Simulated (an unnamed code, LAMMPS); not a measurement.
# A frame of glassy nearly rigid 56P2O5-19MgO-19BaO-6Cr2O3 (mol %) from 1800 K, run at 300 K (80 atoms): a short ab initio trajectory, part 2 of 2

How do the atoms of a frame of glassy nearly rigid 56P2O5-19MgO-19BaO-6Cr2O3 (mol %) from 1800 K, run at 300 K (80 atoms) move, and what local order do they keep?

unnamed code; Kohn-Sham DFT, PBE, PAW (set soft_2), plane waves.

The cell: 18 P, 3 Mg, 3 Ba, 2 Cr and 54 O. The network of bonds at the start is that of the classical potential that made the cell. The cell was made at 1800 K but the dynamics is set to 300 K: the trajectory isn't one at 1800 K. Without a Hubbard term or exact exchange, open shells on Cr are likely too delocalised. The Brillouin zone is sampled at Γ only, in a cell whose shortest periodic width is 11 Å.

So far, density (g/cm³): step 5 (local order late in the run) 2.83.

### Step 6. Single point at the last frame

The last frame is solved once more, with the analyses that the dynamics left out.

input.yaml

```yaml
crystal:
  lattice:
    - [10.56752, 0.0, 0.0]
    - [0.0, 10.56752, 0.0]
    - [0.0, 0.0, 10.56752]
  atoms:
    - { symbol: P, position: [0.23119, 0.20947, 0.69804] }
    - { symbol: P, position: [0.88917, 0.78572, 0.49666] }
    - { symbol: P, position: [0.72882, 0.31312, 0.28168] }
    - { symbol: P, position: [0.05522, 0.43116, 0.64761] }
    - { symbol: P, position: [0.31409, 0.22282, 0.97277] }
    - { symbol: P, position: [0.6138, 0.67231, 0.86157] }
    - { symbol: P, position: [0.68257, 0.59605, 0.60056] }
    - { symbol: P, position: [0.64801, 0.12352, 0.75246] }
[... 68 atom lines left out ...]
    - { symbol: O, position: [0.40703, 0.33289, 0.97372] }
    - { symbol: O, position: [0.3668, 0.18708, 0.66887] }
    - { symbol: O, position: [0.33342, 0.56328, 0.48442] }
    - { symbol: O, position: [0.02202, 0.37776, 0.13571] }
magnetization:
  spin_polarized: true
kpoints:
  mp_grid: { grid: [1, 1, 1] }
hamiltonian:
  xc: pbe
scf:
  occupations: { method: gaussian, width: 0.05 }
  lower_state_search: "off"
output:
  forces: true
  stress: true
  populations: true
  dos:
    method: { smearing: { sigma: 0.15 } }
    de: 0.1
    projected: { site_lists: { Ba: [Ba], Cr: [Cr], Mg: [Mg], O: [O], P: [P] } }
  eigenvalues: true
  write_density: true
  write_potential: true
  volumetric_format: npy
```

On the command line:

```bash
dft run input.yaml --threads 8 --pin off --max-ram 15872MiB --backend cpu --events-out ev --progress --plain --runs-dir out
```

Elapsed: 61 s, on 8 threads of Arm Neoverse N1, shared host; peak memory 2.4 GiB; 7.8 min of CPU time.

The run gave:

```yaml
free_energy: -74656.4956 eV
free_energy_per_atom: -933.2062 eV/atom
scf_cycles: 24
pressure: -1.123 GPa
r_m_s_force_component: 0.9897 eV/Å
longest_force: 3.722 eV/Å
fermi_energy: 4.164 eV
levels_partly_filled_by_over_2_per_cent: 2
total_moment: 0.2261 μB
absolute_moment: 6.473 μB
spilling_of_the_projection: 0.01586
```

Neighbours are counted within 2.11 Å (O-P), 3.43 Å (O-Ba), 2.48 Å (O-Mg), 2.73 Å (O-Cr), the cutoffs taken from the dynamics.

Length of the force by element and coordination:

```
element  coordination  atoms  mean length of the force (eV/Å)  spread  least   most
     Ba           all      3                            0.873   0.323  0.419   1.15
     Ba             6      1                             1.15       0   1.15   1.15
     Ba             7      1                             1.05       0   1.05   1.05
     Ba             8      1                            0.419       0  0.419  0.419
     Cr           all      2                             1.36   0.226   1.14   1.59
     Cr             5      1                             1.59       0   1.59   1.59
     Cr             6      1                             1.14       0   1.14   1.14
     Mg           all      3                             1.07  0.0699  0.996   1.16
      O           all     54                             1.45   0.695  0.231   3.72
      O             1      4                             1.47   0.487  0.979   1.97
      O             2     38                             1.46   0.779  0.231   3.72
      O             3     12                             1.41   0.414  0.782   2.32
      P           all     18                             2.00   0.871  0.901   3.51
```

Löwdin charges by element and coordination (they lack the spilled electrons, 0.100 e an atom on average):

```
element  coordination  atoms  mean charge (e)  spread   least    most
     Ba           all      3             1.81  0.0026    1.81    1.81
     Ba             6      1             1.81       0    1.81    1.81
     Ba             7      1             1.81       0    1.81    1.81
     Ba             8      1             1.81       0    1.81    1.81
     Cr           all      2             1.40  0.0154    1.39    1.42
     Cr             5      1             1.39       0    1.39    1.39
     Cr             6      1             1.42       0    1.42    1.42
     Mg           all      3             1.64  0.0057    1.64    1.65
      O           all     54           -0.813  0.0856  -0.990  -0.682
      O             1      4           -0.785  0.0442  -0.846  -0.724
      O             2     38           -0.791  0.0776  -0.945  -0.682
      O             3     12           -0.891  0.0738  -0.990  -0.762
      P           all     18             2.15  0.0358    2.11    2.26
```

Magnetic moments by element and coordination:

```
element  coordination  atoms  mean moment (μB)  spread    least     most
     Ba           all      3           -2.0e-4  3.0e-4  -6.0e-4   1.0e-4
     Ba             6      1                 0       0        0        0
     Ba             7      1            1.0e-4       0   1.0e-4   1.0e-4
     Ba             8      1           -6.0e-4       0  -6.0e-4  -6.0e-4
     Cr           all      2            0.0538    2.31    -2.25     2.36
     Cr             5      1              2.36       0     2.36     2.36
     Cr             6      1             -2.25       0    -2.25    -2.25
     Mg           all      3                 0  1.0e-4  -1.0e-4   1.0e-4
      O           all     54           -8.0e-4   0.004  -0.0172   0.0124
      O             1      4           -0.0012  0.0016  -0.0039   1.0e-4
      O             2     38           -7.0e-4  0.0036  -0.0172   0.0063
      O             3     12           -9.0e-4  0.0057  -0.0106   0.0124
      P           all     18           -1.0e-4  9.0e-4  -0.0016    0.002
```

States in the cell by windows of 1 eV, zero at the Fermi level; the larger projections on atomic orbitals stand beside the total:

```
from (eV)  to (eV)  total up  total down   O p  P p  O s  Cr d  Ba p
      -14      -13       1.2         1.2   1.3  0.3  0.3   0.0   0.0
      -13      -12       5.7         5.8   4.0  1.0  0.8   0.0   4.6
      -12      -11       9.7         9.7   4.3  1.0  0.8   0.0  12.4
      -11      -10       4.3         4.3   5.4  1.6  0.7   0.0   0.1
      -10       -9       3.5         3.4   4.4  1.3  0.5   0.0   0.0
       -9       -8       4.9         4.8   6.5  1.6  0.7   0.1   0.0
       -8       -7       9.7        10.0  13.4  2.2  2.3   0.4   0.0
       -7       -6      16.1        16.0  23.4  3.6  3.3   0.4   0.1
       -6       -5      19.1        19.0  29.9  3.3  2.8   0.4   0.1
       -5       -4      20.5        20.7  35.9  1.8  1.5   0.7   0.1
       -4       -3      29.3        29.2  52.7  2.0  1.0   1.0   0.1
       -3       -2      27.9        27.8  51.9  1.2  0.4   0.7   0.1
       -2       -1      17.2        16.7  31.4  0.5  0.2   1.1   0.0
       -1        0       4.9         4.8   6.2  0.1  0.1   3.1   0.0
        0        1       1.5         0.6   0.5  0.0  0.1   1.3   0.0
        1        2       0.3         3.3   0.5  0.1  0.1   2.8   0.0
        2        3       4.5         4.5   1.0  0.3  0.6   6.0   0.0
        3        4       2.8         1.5   0.7  0.5  0.6   0.8   0.0
        4        5       6.9         6.9   1.7  1.8  1.2   0.1   0.0
```

Between -26 and -14 eV lie 108 more states.

The stored curve holds about 456 of the 502 electrons; the rest, give or take the few that broadening carries across the Fermi level, lie in deeper levels below its range.

The levels nearest the highest filled one (over half full), pooled over k-points and spins:

```
level less the highest filled one (eV)  occupation
                                -0.868           1
                                -0.852           1
                                -0.788           1
                                -0.428           1
                                -0.171           1
                                     0       0.887
                                0.0856       0.113
                                 0.951           0
                                  1.54           0
                                  1.78           0
                                  1.98           0
                                  1.99           0
```

Spin density in the bc plane at fractional x = 0.442, with atoms of P and Ba and Cr and O within 0.2 Å of it.

Values in e/Å³, 13 rows by 16 columns, each cell a mean:
```
-0.1  0.0  0.0  0.0  0.0  0.0  0.0  0.0  0.0  0.0  0.0  0.0  0.0 -0.1 -1.7 -1.9
 0.0  0.0  0.0  0.0  0.0  0.0  0.0  0.0  0.0  0.0  0.0  0.0  0.0  0.0 -0.4 -0.4
 0.0  0.0  0.0  0.0  0.0  0.0  0.0  0.0  0.0  0.0  0.0  0.0  0.0  0.0  0.0  0.0
 0.0  0.0  0.0  0.0  0.0  0.0  0.0  0.0  0.0  0.0  0.0  0.0  0.0  0.0  0.0  0.0
 0.0  0.0  0.0  0.0  0.0  0.0  0.0  0.0  0.0  0.0  0.0  0.0  0.0  0.0  0.0  0.0
 0.0  0.0  0.0  0.0  0.0  0.0  0.0  0.0  0.0  0.0  0.0  0.0  0.0  0.0  0.0  0.0
 0.0  0.0  0.0  0.0  0.0  0.0  0.0  0.0  0.0  0.0  0.0  0.0  0.0  0.0  0.0  0.0
 0.0  0.0  0.0  0.0  0.0  0.0  0.0  0.0  0.0  0.0  0.0  0.0  0.0  0.0  0.0  0.0
 0.0  0.0  0.0  0.0  0.0  0.0  0.0  0.0  0.0  0.0  0.0  0.0  0.0  0.0  0.0  0.0
 0.0  0.0  0.0  0.0  0.0  0.0  0.0  0.0  0.0  0.0  0.0  0.0  0.0  0.0  0.0  0.0
 0.0  0.0  0.0  0.0  0.0  0.0  0.0  0.0  0.0  0.0  0.0  0.0  0.0  0.0  0.0  0.0
 0.0  0.0  0.0  0.0  0.0  0.0  0.0  0.0  0.0  0.0  0.0  0.0  0.0  0.0  0.0  0.0
 0.0  0.0  0.0  0.0  0.0  0.0  0.0  0.0  0.0  0.0  0.0  0.0  0.0  0.0 -0.2 -0.3
```
Columns run along b (10.6 Å), rows up along c (10.6 Å). Atoms in or near the plane, at fractional coordinates: P at (0.50, 0.55), Ba at (0.59, 0.14), Cr at (0.93, 0.95), O at (0.13, 0.40), O at (0.48, 0.70), O at (0.35, 0.47).

Valence density in the bc plane at fractional x = 0.442, with atoms of P and Ba and Cr and O within 0.2 Å of it. It is the smooth field of the valence electrons, not physical close to the nuclei.

Ten steps, logarithmic in the rise over the least value, from '_' (0 e/Å³) to '@' (14 e/Å³), each cell a mean:
```
==--------....::==####**--..____________..::----::::**@@@@%%
==::::::......::--++++==::..____________..--====----**@@@@%%
::......______....::--::::______________..--====--::==****++
....______________....::::..______________..::::......::::..
..____________________..........____________________________
__________....________..::==++==::..________________________
________..::::..______..==**####==::________________________
______..::----::..____..==##%%##++::________________________
______..::----::..____..--++**++==::..______________________
________........____....::--==----::..______________......__
..________........::--------::..::--::____________::--==--::
::............::--++##**++==--::----::..________..::++++++--
--::--====--::::==**%%##++--::::--::..__________..::==++====
--==++####**--::--++****==::........______________..::------
--==++##%%**--....::::::..__________________________::----::
----==++**==::______________________________________::--====
--....::::..________________________________________::--====
::..__________________________....::::....__________..::----
____________________________..::========::..__________......
____________________________::==++====++==::________________
____________________________::====----====::................
..__________________________::==========--......::::........
....::::....__....::--::..__..::--====--::......::::::::::::
::::----::....::--++**==::..____..................::--++**==
```
Columns run along b (10.6 Å), rows up along c (10.6 Å). Atoms in or near the plane, at fractional coordinates: P at (0.50, 0.55), Ba at (0.59, 0.14), Cr at (0.93, 0.95), O at (0.13, 0.40), O at (0.48, 0.70), O at (0.35, 0.47).

Mean Löwdin charges: Ba +1.81, Cr +1.40, Mg +1.64, O -0.81, P +2.15 e (they miss 1.6 % of the electrons, so they add up to more than the cell's charge). The cell holds a total moment of 0.226 μB, from site moments of up to 2.4 μB that point both ways; no search proves this magnetic order the lowest. Within 0.4 eV of the Fermi level the largest share is Cr d (68 % of the projected weight).

The surroundings of O29, whose charge lies farthest from its element's mean, nearest first, numbered as they follow in the input and with coordinates relative to it.

```
atom      x      y      z  distance (Å)  bonds  Löwdin charge (e)  moment (μB)     Fx     Fy  Fz (eV/Å)
 O29   0.00   0.00   0.00          0.00      3              -0.99         0.00  -0.06   2.31      -0.25
  P6   0.17   1.50  -0.54          1.60      4               2.11         0.00   2.31  -0.29       1.89
Mg20  -0.88  -1.51  -0.74          1.90      4               1.64         0.00   0.59  -0.22      -0.98
 O53   1.61   1.97  -0.19          2.55      2              -0.94         0.00  -0.88   0.35      -0.32
 O62  -0.98   2.36   0.05          2.56      3              -0.80         0.00   0.69  -0.61      -1.18
 O63   0.13   1.50  -2.19          2.66      2              -0.72         0.00  -0.52   1.02       0.94
 O34  -1.54  -0.56  -2.30          2.82      2              -0.89         0.00  -0.96  -0.19      -1.95
 O77  -2.02  -2.09   0.65          2.97      3              -0.91         0.00  -1.34  -0.81       0.35
Ba24  -1.69   0.61   2.44          3.03      8               1.81         0.00  -0.17  -0.14      -0.35
 O32   0.42  -2.88  -1.19          3.15      3              -0.97        -0.01   0.27   0.84       1.21
 O51   1.68  -0.47  -2.92          3.40      1              -0.77         0.00   0.09  -0.59       0.78
  P7   0.90   0.69  -3.30          3.49      4               2.15         0.00   2.13   0.91      -1.69
 O74   0.32   2.44   2.98          3.87      2              -0.87         0.00  -0.11  -0.93       0.24
 O64  -3.97  -0.17   0.19          3.98      2              -0.86         0.00   1.03  -0.49       1.58
Ba23   3.08  -2.56   0.41          4.02      6               1.81         0.00  -0.64   0.04      -0.96
 O27   0.93  -3.01   2.68          4.14      2              -0.82         0.00   0.80   0.04      -0.63
 P12  -1.65  -0.33  -3.80          4.15      4               2.14         0.00  -0.83  -0.80       0.12
```

The column of bonds counts only the pairs O-P within 2.11 Å, O-Ba within 3.43 Å, O-Mg within 2.48 Å, O-Cr within 2.73 Å; other neighbours, such as metal atoms beside each other in a compound, aren't counted, and periodic images can show an atom twice.

### Step 7. Results

```yaml
mean_temperature_second_half: 687.2 K
temperature_swing_second_half: 77.79 K
mean_pressure_second_half: -1.85 GPa
free_energy_per_atom: -933.2062 eV/atom
pressure: -1.123 GPa
r_m_s_force_component: 0.9897 eV/Å
wall_time_of_the_3_dft_runs: 49 min
```

In words: Over the second half of 130 fs the temperature averages 687 K, falling from about 762 to 591 K (means over the first and last quarter of that half). The mean temperature of 687 K lies well off the 300 K of the input, so the thermostat hasn't yet brought the run to equilibrium. The count of bonds goes from 116 in the first frame to 116 in the last, by one set of cutoffs: 5 pairs passed out of them and 5 came within. The run spans 0.13 ps, too short for its means to be equilibrium values. With the cutoffs above, 50 % of Cr atoms have 5 and as many 6, all Mg atoms have 4 and 70 % of O atoms have 2 bonded neighbours. Counting bonds to P alone, not to Cr, 33 % of the oxygens join two of these atoms and 67 % one.

2 levels are partly filled by over 2 % (at Γ alone), and the list of levels jumps by 0.87 eV between +0.09 and +0.95 eV: the Fermi level sits among few, sparse states, as in an open d or f shell, at a band edge, among defect levels or in a metal whose levels bunch into shells on a coarse mesh. The cell holds a total moment of 0.226 μB, from site moments of up to 2.4 μB that point both ways; no search proves this magnetic order the lowest.

**Limits.** In the spin-polarised runs the search for a state of lower energy was switched off. The starting topology of bonds comes from the classical model; in DFT 5 of its 116 bonded pairs passed out of the cutoffs and 5 came within them. The run was spin polarised, started with 1 moments up and 1 down in a pattern of our own, ending at 0.2 μB in the cell; that starting order needn't be the real material's, and it bears on forces, charges and levels. The pressure of a single frame lacks the kinetic term, about 0.64 GPa here.

[Logs are printed without paths, hosts, clocks, repeated set-up lines and the standing remarks that a program may print on its own settings, such as how far it seeks lower states.]

[Hosts, paths, dates, database ids (printed as entryN), source tags and the programs' standing remarks are cut or masked in the printed files.]
